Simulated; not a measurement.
## Free carriers and the phonons of BaTiO3 (P4mm)

Aim: how far do free carriers move the optical modes of BaTiO3 (P4mm)?

Program: an electronic-structure code. Level of theory: DFT LDA, scalar-relativistic, plane waves, PAW; PAW set soft_1. Results are calculated unless marked as measured.

The database entry behind the starting cell differs from later determinations by our own check (c/a about 0.6 % short), so it need not match the best structure at ambient conditions.

## (1) The structure

Symmetry: P4mm, No. 99, tetragonal system. Conventional cell: a = 4.000 Å, b = 4.000 Å, c = 4.018 Å, α = 90.00°, β = 90.00°, γ = 90.00°. Nearest to O lie 2 Ti at 1.89 to 2.13 Å and 4 Ba at 2.83 Å. Nearest to O lie 2 Ti at 2.00 Å and 4 Ba at 2.79 to 2.88 Å. Ti has 6 O at 1.89 to 2.13 Å nearest. Ba has 12 O at 2.79 to 2.88 Å nearest. Farther neighbours and most contacts between anions are not listed.

Coordinates:

```cif
data_structure
_symmetry_space_group_name_H-M 'P4mm'
_symmetry_Int_Tables_number 99
_cell_length_a 3.9998
_cell_length_b 3.9998
_cell_length_c 4.0180
_cell_angle_alpha 90.000
_cell_angle_beta 90.000
_cell_angle_gamma 90.000
_cell_volume 64.28
loop_
_atom_site_label
_atom_site_type_symbol
_atom_site_symmetry_multiplicity
_atom_site_Wyckoff_symbol
_atom_site_fract_x
_atom_site_fract_y
_atom_site_fract_z
_atom_site_occupancy
O1 O 1 b 0.50000 0.50000 0.01900 1
O2 O 2 c 0.50000 0.00000 0.51700 1
Ti1 Ti 1 b 0.50000 0.50000 0.49000 1
Ba1 Ba 1 a 0.00000 0.00000 0.00000 1
```

## (2) A rough relaxation first

A rough relaxation comes first, because large forces or stress need no tight tolerances yet.

input.yaml

```yaml
crystal:
  lattice:
    - [3.9998, 0.0, 0.0]
    - [0.0, 3.9998, 0.0]
    - [0.0, 0.0, 4.018]
  atoms:
    - { symbol: O, position: [0.5, 0.5, 0.019] }
    - { symbol: O, position: [0.5, 0.0, 0.517] }
    - { symbol: O, position: [0.0, 0.5, 0.517] }
    - { symbol: Ti, position: [0.5, 0.5, 0.49] }
    - { symbol: Ba, position: [0.0, 0.0, 0.0] }
kpoints:
  mp_grid: { grid: [6, 6, 6] }
hamiltonian:
  xc: lda
  pseudopotentials: { kind: paw, paw: { folder: soft_1 }, xc_functional: pbe }
scf:
  occupations: { method: gaussian, width: 0.1 }
output:
  forces: true
  stress: true
  eigenvalues: true
relax:
  adjacent_minimum: "off"
  f_tol: 0.05
  max_steps: 80
  cell: { stress_tol: 0.5 }
```

Command:

```bash
$ dft run input.yaml --threads 4 --pin off --max-ram 16384MiB --backend cpu --events-out ev --progress --plain --runs-dir out
```

Numbers of over 12 decimals in the logs are rounded to 6 here.

What it wrote:

```text
The last accepted step is kept in <dir> (removed where the run ends without a failure and the disk answers)
Engine: dft, aarch64-unknown-linux-gnu
Pseudopotentials: kind: paw
Pseudopotential: O, paw, valence charge 6, recommended cutoff 420 eV (normal), soft_1/O.paw
Pseudopotential: Ti, paw, valence charge 12, recommended cutoff 420 eV (normal), soft_1/Ti.paw
[...]
cell:  # Å, volume = 61.3637 Å³
    - [3.927374, 0, -1.3691709813937192e-17]
    - [0, 3.927374, 0]
    - [-1.3754010208610343e-17, 0, 3.978390]
  atoms:
    - { symbol: O, position: [0.5, 0.5, 0.022631] }
    - { symbol: O, position: [0.5, 0, 0.515466] }
    - { symbol: O, position: [-2.993016046901861e-19, 0.5, 0.515466] }
    - { symbol: Ti, position: [0.5, 0.5, 0.488502] }
    - { symbol: Ba, position: [1.8223853325244947e-19, 0, 0.000933728] }
[key lines of the parts left out:]
SCF converged after 6 iterations
Free energy (F): -9904.638214 eV
Fermi energy:    11.510120 eV
P = ⅓ Tr σ = -0.1563 GPa (-1.563 kbar)
```

It took 22 s on 4 threads of Arm Neoverse V1, shared host; peak memory 0.43 GiB; 81 s of CPU time.

Step by step:

| step | energy less that of the first step (eV) | largest force component (eV/Å) | pressure (GPa) | volume (Å³) |
| --- | --- | --- | --- | --- |
| 1 | 0.0000 | 0.4241 | -8.53 | 64.28 |
| 2 | -0.0952 | 0.0885 | 1.00 | 60.94 |
| 3 | -0.0954 | 0.0800 | -0.05 | 61.30 |
| 4 | -0.0958 | 0.0384 | -0.13 | 61.32 |
| 5 | -0.0960 | 0.0343 | -0.01 | 61.28 |
| 6 | -0.0961 | 0.0371 | 0.06 | 61.27 |
| 7 | -0.0962 | 0.0348 | 0.10 | 61.28 |
| 8 | -0.0962 | 0.0185 | 0.11 | 61.32 |
| 9 | -0.0961 | 0.0075 | 0.04 | 61.36 |
| 10* | -0.0881 | 0.0078 | -0.16 | 61.36 |

Relaxation steps marked * repeat the geometry before them on a plane-wave basis chosen anew for their cell, so energy and pressure can jump there.

Forces are held to the 8 operations that the run works with; a distortion that breaks them can't arise in this run.

| conventional cell, symmetrised | before | after | change |
| --- | --- | --- | --- |
| a (Å) | 4.000 | 3.927 | -1.8 % |
| b (Å) | 4.000 | 3.927 | -1.8 % |
| c (Å) | 4.018 | 3.978 | -1.0 % |
| volume (Å³/atom) | 12.86 | 12.27 | -4.5 % |

The atoms that moved most (Å, as changes of fractional coordinates times the final cell):

| atom | dx | dy | dz | length |
| --- | --- | --- | --- | --- |
| O1 | 0.000 | 0.000 | 0.014 | 0.014 |
| O2 | 0.000 | 0.000 | -0.006 | 0.006 |
| O3 | 0.000 | 0.000 | -0.006 | 0.006 |
| Ti4 | 0.000 | 0.000 | -0.006 | 0.006 |

Final coordinates:

```xyz
5
Lattice="3.9274 0.0000 0.0000 0.0000 3.9274 0.0000 0.0000 0.0000 3.9784" Properties=species:S:1:pos:R:3 pbc="T T T"
O     1.9637    1.9637    0.0900
O     1.9637    0.0000    2.0507
O     0.0000    1.9637    2.0507
Ti    1.9637    1.9637    1.9435
Ba    0.0000    0.0000    0.0037
```

Numbers from this step:

```
pressure          : -0.1563 GPa
gap on the k-mesh : 1.851 eV
volume per atom   : 12.27 Å³
```

In this step the volume went from 12.86 to 12.27 Å³/atom.

## (3) Relaxation

The cell and atoms are relaxed, since residual forces and stress would shift the frequencies.

input.yaml

```yaml
crystal:
  lattice:
    - [3.9273737303, 0.0, 0.0]
    - [0.0, 3.9273737303, 0.0]
    - [0.0, 0.0, 3.9783895764]
  atoms:
    - { symbol: O, position: [0.5, 0.5, 0.0226313522] }
    - { symbol: O, position: [0.5, 0.0, 0.5154664812] }
    - { symbol: O, position: [0.0, 0.5, 0.5154664812] }
    - { symbol: Ti, position: [0.5, 0.5, 0.4885019576] }
    - { symbol: Ba, position: [0.0, 0.0, 0.0009337278] }
kpoints:
  mp_grid: { grid: [8, 8, 8] }
hamiltonian:
  xc: lda
  pseudopotentials: { kind: paw, paw: { folder: soft_1 }, xc_functional: pbe }
scf:
  occupations: { method: gaussian, width: 0.02 }
output:
  forces: true
  stress: true
  eigenvalues: true
  write_density: true
  write_potential: true
  elf: true
  volumetric_format: npy
relax:
  adjacent_minimum: "off"
  f_tol: 0.005
  max_steps: 80
  cell: { stress_tol: 0.05 }
```

What it wrote:

```text
[...]
Crystal: 5 atoms, lattice volume = 61.364 Å³
Basis set: ecut = 420 eV, 1213 PW (Γ)
Bands: 25, of which v1, the nominal top of the filled ones, is band 20 counted from 1 (19 counted from 0)
Symmetry: 8 space group operations
[...]
k-points: 75 of 512 (time reversal used)
[...]
SCF iter   1: F=—  HF=-9905.108153 eV  |F-HF|=—  |Δ(HF+E_count)|=         —  Δρ=5.43e-2  dr2=1.88e0  ethr=3.10e-3  ⟨swp⟩=8.2  Hψ=9648  notcnv=0
[...]
SCF iter   7: F=-9904.638351 eV  HF=-9904.638351 eV  |F-HF|=4.18e-8  |Δ(HF+E_count)|=   3.19e-7  Δρ=1.10e-5  dr2=6.83e-8  ethr=2.50e-10  ⟨swp⟩=13.1  Hψ=14345  notcnv=0
SCF 1 converged in 7 iterations: F = -9904.638351 eV  dr2 = 6.83e-8
[...]
relax step   1: F+E_penalty+E_count = -9904.63835088 eV  Δ(F+E_penalty+E_count) = +0.000e0 eV  max|allowed force component| = 8.491e-3 eV/Å  Δτ_max = 0.0000 Å  P = -0.155 GPa  Ω = 61.364 Å³  (7 SCF iters, dr2 threshold 1.00e-7 eV, accepted)
Crystal: 5 atoms, lattice volume = 61.304 Å³
[...]
SCF iter   6: F=-9904.638593 eV  HF=-9904.638593 eV  |F-HF|=7.28e-12  |Δ(HF+E_count)|=  7.46e-11  Δρ=1.75e-7  dr2=1.57e-11  ethr=1.00e-12  ⟨swp⟩=4.3  Hψ=9179  notcnv=0
SCF 2 converged in 6 iterations: F = -9904.638593 eV  dr2 = 1.57e-11
relax step   2: F+E_penalty+E_count = -9904.63859338 eV  Δ(F+E_penalty+E_count) = -2.425e-4 eV  max|allowed force component| = 9.543e-3 eV/Å  Δτ_max = 0.0009 Å  P = +0.022 GPa  Ω = 61.304 Å³  energy of the carried Pulay correction = +2.089e-4 eV  (6 SCF iters, accepted)
Crystal: 5 atoms, lattice volume = 61.308 Å³
[...]
SCF iter   6: F=-9904.638581 eV  HF=-9904.638581 eV  |F-HF|=0.00e0  |Δ(HF+E_count)|=  1.82e-12  Δρ=1.06e-7  dr2=5.76e-12  ethr=1.00e-12  ⟨swp⟩=4.8  Hψ=8261  notcnv=0
SCF 3 converged in 6 iterations: F = -9904.638581 eV  dr2 = 5.76e-12
relax step   3: F+E_penalty+E_count = -9904.63858093 eV  Δ(F+E_penalty+E_count) = +1.245e-5 eV  max|allowed force component| = 7.037e-3 eV/Å  Δτ_max = 0.0009 Å  P = +0.011 GPa  Ω = 61.308 Å³  energy of the carried Pulay correction = +1.964e-4 eV  (6 SCF iters, accepted)
[...]
relax step   4: F+E_penalty+E_count = -9904.63857581 eV  Δ(F+E_penalty+E_count) = +5.120e-6 eV  max|allowed force component| = 6.568e-3 eV/Å  Δτ_max = 0.0005 Å  P = +0.000 GPa  Ω = 61.310 Å³  energy of the carried Pulay correction = +1.883e-4 eV  (6 SCF iters, accepted)
[...]
relax step   5: F+E_penalty+E_count = -9904.63857824 eV  Δ(F+E_penalty+E_count) = -2.433e-6 eV  max|allowed force component| = 7.382e-3 eV/Å  Δτ_max = 0.0003 Å  P = -0.005 GPa  Ω = 61.310 Å³  energy of the carried Pulay correction = +1.888e-4 eV  (6 SCF iters, accepted)
[...]
relax step   6: F+E_penalty+E_count = -9904.63863751 eV  Δ(F+E_penalty+E_count) = -5.926e-5 eV  max|allowed force component| = 1.948e-3 eV/Å  Δτ_max = 0.0015 Å  P = -0.004 GPa  Ω = 61.295 Å³  energy of the carried Pulay correction = +2.397e-4 eV  (6 SCF iters, accepted)
[...]
SCF iter   8: F=-9904.638436 eV  HF=-9904.638436 eV  |F-HF|=5.46e-12  |Δ(HF+E_count)|=  3.64e-12  Δρ=1.83e-10  dr2=2.30e-17  ethr=1.00e-12  ⟨swp⟩=1.7  Hψ=4358  notcnv=0
SCF 7 converged in 8 iterations: F = -9904.638436 eV  dr2 = 2.30e-17
relax step   7: F+E_penalty+E_count = -9904.63843570 eV  Δ(F+E_penalty+E_count) = +2.018e-4 eV  max|allowed force component| = 1.940e-3 eV/Å  Δτ_max = 0.0000 Å  P = -0.010 GPa  Ω = 61.295 Å³  stress off target by 2.09e-2 GPa  SCF on the basis re-selected at this cell (its energy is not comparable with the rows above)  (8 SCF iters)
[...]
SCF converged after 8 iterations
Free energy (F): -9904.638436 eV
[...]
Internal energy: -9904.638436 eV  (E = F + TS)
E sigma→0 (E₀):  -9904.638436 eV
Fermi energy:    11.522927 eV
[...]
--- Forces (eV/Å), atoms counted from 1 ---
  atom   1  O     -0.00000000    -0.00000000     0.00193572
  atom   2  O      0.00000000    -0.00000000    -0.00067447
  atom   3  O     -0.00000000     0.00000000    -0.00067447
  atom   4  Ti    -0.00000000    -0.00000000    -0.00094276
  atom   5  Ba     0.00000000    -0.00000000     0.00033284
  max |Σ_I F_I| component: 2.31e-5 eV/Å
--- Stress (GPa, compression-positive) ---
       -0.004514      -0.000000      -0.000000
       -0.000000      -0.004514      -0.000000
       -0.000000      -0.000000      -0.020892
  P = ⅓ Tr σ = -0.0100 GPa (-0.100 kbar)
--- Band table (eV; the first three rows and the last of 75) ---
  k-point 0: bands = [... 16 lower, 9.3133, 10.3407, 10.3581, 10.3581, 12.4489, 12.6967, 12.6967, 15.0345, ... 1 higher]
  k-point 1: bands = [... 16 lower, 9.1739, 9.9812, 10.2879, 10.2879, 12.4689, 12.9771, 12.9771, 15.0358, ... 1 higher]
  k-point 2: bands = [... 16 lower, 8.8717, 9.3109, 10.1281, 10.1281, 12.5182, 13.5866, 13.5866, 15.0378, ... 1 higher]
  k-point 74: bands = [... 16 lower, 8.2378, 10.4691, 10.4691, 10.5969, 15.0813, 15.0813, 15.1093, 17.4214, ... 1 higher]
--- Relaxed structure (6 steps of the walk, 6 accepted, 1 SCFs on fresh bases) ---
[...]
cell:  # Å, volume = 61.2952 Å³
    - [3.926985, 0, 0]
    - [0, 3.926985, 0.0]
    - [0, 0.0, 3.974734]
  atoms:
    - { symbol: O, position: [0.500000, 0.500000, 0.022100] }
    - { symbol: O, position: [0.500000, 0, 0.515471] }
    - { symbol: O, position: [0, 0.500000, 0.515471] }
    - { symbol: Ti, position: [0.500000, 0.500000, 0.488895] }
    - { symbol: Ba, position: [0, 0, 0.0010629] }
```

The job ended after 29 s (4 threads; peak memory 0.48 GiB; 1.8 min of CPU time).

Little changed from the start: no atom moved by 0.005 Å and no cell edge by 0.1 %.

This step gave:

- pressure: -0.009973 GPa
- gap on the k-mesh: 1.852 eV
- volume per atom: 12.26 Å³

ELF in the ac plane at fractional y = 0.500, with atoms of O and Ti within 0.2 Å of it. It is the smooth field of the valence electrons, not physical close to the nuclei.

Values, 14 rows by 14 columns, each cell a mean:
```
0.02 0.03 0.08 0.33 0.68 0.81 0.75 0.68 0.77 0.79 0.59 0.23 0.05 0.02
0.08 0.06 0.06 0.17 0.49 0.75 0.81 0.82 0.80 0.68 0.39 0.12 0.05 0.07
0.39 0.31 0.16 0.10 0.18 0.36 0.45 0.47 0.44 0.31 0.14 0.10 0.21 0.34
0.73 0.67 0.47 0.19 0.08 0.11 0.18 0.22 0.16 0.09 0.09 0.26 0.56 0.69
0.79 0.80 0.71 0.34 0.12 0.32 0.56 0.63 0.52 0.23 0.13 0.47 0.77 0.80
0.56 0.72 0.77 0.41 0.25 0.63 0.74 0.74 0.74 0.51 0.21 0.55 0.80 0.68
0.33 0.62 0.77 0.40 0.35 0.72 0.69 0.60 0.72 0.63 0.27 0.55 0.78 0.54
0.63 0.75 0.75 0.35 0.32 0.71 0.72 0.66 0.74 0.61 0.23 0.49 0.80 0.72
0.80 0.80 0.67 0.26 0.18 0.52 0.69 0.72 0.67 0.40 0.14 0.38 0.75 0.80
0.69 0.62 0.39 0.14 0.09 0.20 0.32 0.37 0.30 0.15 0.09 0.20 0.48 0.64
0.33 0.25 0.13 0.12 0.25 0.39 0.45 0.46 0.44 0.36 0.20 0.11 0.17 0.28
0.07 0.06 0.07 0.24 0.56 0.75 0.77 0.75 0.77 0.71 0.47 0.17 0.06 0.06
0.02 0.03 0.10 0.39 0.72 0.80 0.65 0.52 0.70 0.80 0.65 0.28 0.05 0.02
0.01 0.02 0.11 0.43 0.74 0.78 0.55 0.34 0.63 0.80 0.68 0.32 0.06 0.02
```
Columns run along a (3.9 Å), rows up along c (4.0 Å). Atoms in or near the plane, at fractional coordinates: O at (0.50, 0.02), O at (0.00, 0.52), Ti at (0.50, 0.49).

Electrostatic potential energy in the ac plane at fractional y = 0.500, with atoms of O and Ti within 0.2 Å of it. With pseudopotentials it is smooth inside the atoms' cores, unlike the true potential.

Values in eV, 14 rows by 14 columns, each cell a mean:
```
 14  15  15  15  13  -7 -22 -27 -20   1  14  15  15  14
 15  15  15  15  14   8  -4  -9  -1  11  15  15  15  15
 15  15  15  15  13  11   9   8   9  12  14  15  15  15
 11  13  14  13  10   5  -1  -3   0   7  11  14  14  12
-13  -5   9  11   3 -11 -20 -22 -18  -6   6  11   5  -8
-29 -24  -5   6  -7 -24 -30 -31 -29 -20  -2   6 -13 -26
-33 -28 -11   3 -12 -28 -32 -33 -32 -24  -7   3 -18 -31
-28 -22  -3   5 -11 -27 -32 -33 -31 -23  -5   6 -10 -23
-10  -3   9   9  -3 -20 -28 -29 -27 -15   1  10   6  -6
 13  14  14  12   7  -4 -12 -15 -11   0   9  13  14  14
 15  15  15  14  12   8   2  -2   3   9  13  14  15  15
 15  15  15  15  13   3 -13 -18 -10   8  14  15  15  15
 14  15  15  15  11 -13 -27 -31 -25  -4  14  15  15  14
 14  14  15  15   9 -17 -31 -33 -28  -8  13  15  15  14
```
Columns run along a (3.9 Å; values clipped at the 3rd and 97th percentile), rows up along c (4.0 Å). Atoms in or near the plane, at fractional coordinates: O at (0.50, 0.02), O at (0.00, 0.52), Ti at (0.50, 0.49).

Valence density in the ac plane at fractional y = 0.500, with atoms of O and Ti within 0.2 Å of it. It is the smooth field of the valence electrons, not physical close to the nuclei.

Ten even steps from '_' (0 e/Å³) to '@' (11 e/Å³), each cell a mean:
```
__________..--==--..________
____________......__________
____________________________
____________________________
::..________..::..________..
++--..____::++**==..____::==
##==..__..==%%@@##::____::++
==--..____--##@@**::____..--
....______..--++--..______..
____________....____________
____________________________
__________..::::..__________
__________::==++--..________
__________::++##==..________
```
Columns run along a (3.9 Å), rows up along c (4.0 Å). Atoms in or near the plane, at fractional coordinates: O at (0.50, 0.02), O at (0.00, 0.52), Ti at (0.50, 0.49).

In this step the volume went from 12.27 to 12.26 Å³/atom.

## (4) Tight relaxation

Phonons need small forces and stress, so the relaxation is finished with tight tolerances on 8×8×8 k points.

input.yaml

```yaml
crystal:
  lattice:
    - [3.9269851605, 0.0, 0.0]
    - [0.0, 3.9269851605, 0.0]
    - [0.0, 0.0, 3.9747338437]
  atoms:
    - { symbol: O, position: [0.5, 0.5, 0.022099913] }
    - { symbol: O, position: [0.5, 0.0, 0.515471205] }
    - { symbol: O, position: [0.0, 0.5, 0.515471205] }
    - { symbol: Ti, position: [0.5, 0.5, 0.4888947748] }
    - { symbol: Ba, position: [0.0, 0.0, 0.0010629022] }
kpoints:
  mp_grid: { grid: [8, 8, 8] }
hamiltonian:
  xc: lda
  pseudopotentials: { kind: paw, paw: { folder: soft_1 }, xc_functional: pbe }
scf:
  occupations: { method: fixed }
output:
  forces: true
  stress: true
  eigenvalues: true
relax:
  adjacent_minimum: "off"
  f_tol: 0.001
  max_steps: 60
  cell: { stress_tol: 0.01 }
```

What it wrote:

```text
[...]
Crystal: 5 atoms, lattice volume = 61.295 Å³
Basis set: ecut = 420 eV, 1213 PW (Γ)
Bands: 25, of which v1, the nominal top of the filled ones, is band 20 counted from 1 (19 counted from 0)
Symmetry: 8 space group operations
[...]
k-points: 75 of 512 (time reversal used)
[...]
--- Relaxed structure (2 steps of the walk, 2 accepted, 1 SCFs on fresh bases) ---
[...]
cell:  # Å, volume = 61.2921 Å³
    - [3.926971, 0.0, 0]
    - [0.0, 3.926971, 0.0]
    - [0, 0.0, 3.974562]
  atoms:
    - { symbol: O, position: [0.5, 0.5, 0.022104] }
    - { symbol: O, position: [0.5, 0.0, 0.515455] }
    - { symbol: O, position: [0, 0.5, 0.515455] }
    - { symbol: Ti, position: [0.5, 0.5, 0.488898] }
    - { symbol: Ba, position: [0, 0.0, 0.00108765] }
[key lines of the parts left out:]
SCF converged after 6 iterations
Free energy (F): -9904.638440 eV
Fermi energy:    10.597625 eV
P = ⅓ Tr σ = -0.0001 GPa (-0.001 kbar)
```

Elapsed: 13 s, on 4 threads; peak memory 0.47 GiB.

Little changed from the start: no atom moved by 0.005 Å and no cell edge by 0.1 %.

This step gave:

| Item | Value |
| --- | --- |
| pressure | -7.61e-5 GPa |

The largest force component left is 0.57 meV/Å and the pressure is 0.000 GPa, within the tolerances set. The cell now holds 12.26 Å³/atom.

## (5) Relaxation of a member: no carriers

The cell of the neutral crystal is kept with no carriers. The bands are sampled on 20×20×20 points with Fermi-Dirac filling of 0.03 eV.

input.yaml, the sections that differ from step 4:

```yaml
crystal:
  lattice:
    - [3.9269707424, 0.0, 0.0]
    - [0.0, 3.9269707424, 0.0]
    - [0.0, 0.0, 3.9745617813]
  atoms:
    - { symbol: O, position: [0.5, 0.5, 0.0221038339] }
    - { symbol: O, position: [0.5, 0.0, 0.5154553453] }
    - { symbol: O, position: [0.0, 0.5, 0.5154553453] }
    - { symbol: Ti, position: [0.5, 0.5, 0.4888978276] }
    - { symbol: Ba, position: [0.0, 0.0, 0.001087648] }
kpoints:
  mp_grid: { grid: [20, 20, 20] }
scf:
  occupations: { method: fermi_dirac, width: 0.03 }
relax:
  adjacent_minimum: "off"
  f_tol: 0.001
  max_steps: 60
# hamiltonian, output: as in step 4
```

What it wrote:

```text
[...]
--- Relaxed structure (2 steps of the walk, 2 accepted, 0 SCFs on fresh bases) ---
  F+E_penalty+E_count = -9904.63838318 eV   max|allowed force component| = 6.120e-4 eV/Å
  atoms:
    - { symbol: O, position: [0.5, 0.5, 0.022104] }
    - { symbol: O, position: [0.5, 0.0, 0.5154553453] }
    - { symbol: O, position: [0.0, 0.5, 0.5154553453] }
    - { symbol: Ti, position: [0.5, 0.5, 0.488898] }
    - { symbol: Ba, position: [0.0, 0.0, 0.001087648] }
[key lines of the parts left out:]
SCF converged after 8 iterations
Free energy (F): -9904.638383 eV
Fermi energy:    11.547916 eV
P = ⅓ Tr σ = -0.0001 GPa (-0.001 kbar)
```

Wall time 80 s (4 threads); peak memory 1.3 GiB.

Hardly anything moved in the relaxation; the energy changed by under 0.2 meV an atom.

The largest force component left is 0.61 meV/Å.

(Part 1 of 2 ends here.)

[Logs are printed without paths, hosts, clocks, repeated set-up lines and the standing remarks that a program may print on its own settings, such as how far it seeks lower states.]

[Hosts, paths, dates, database ids (printed as entryN), source tags and the programs' standing remarks are cut or masked in the printed files.]
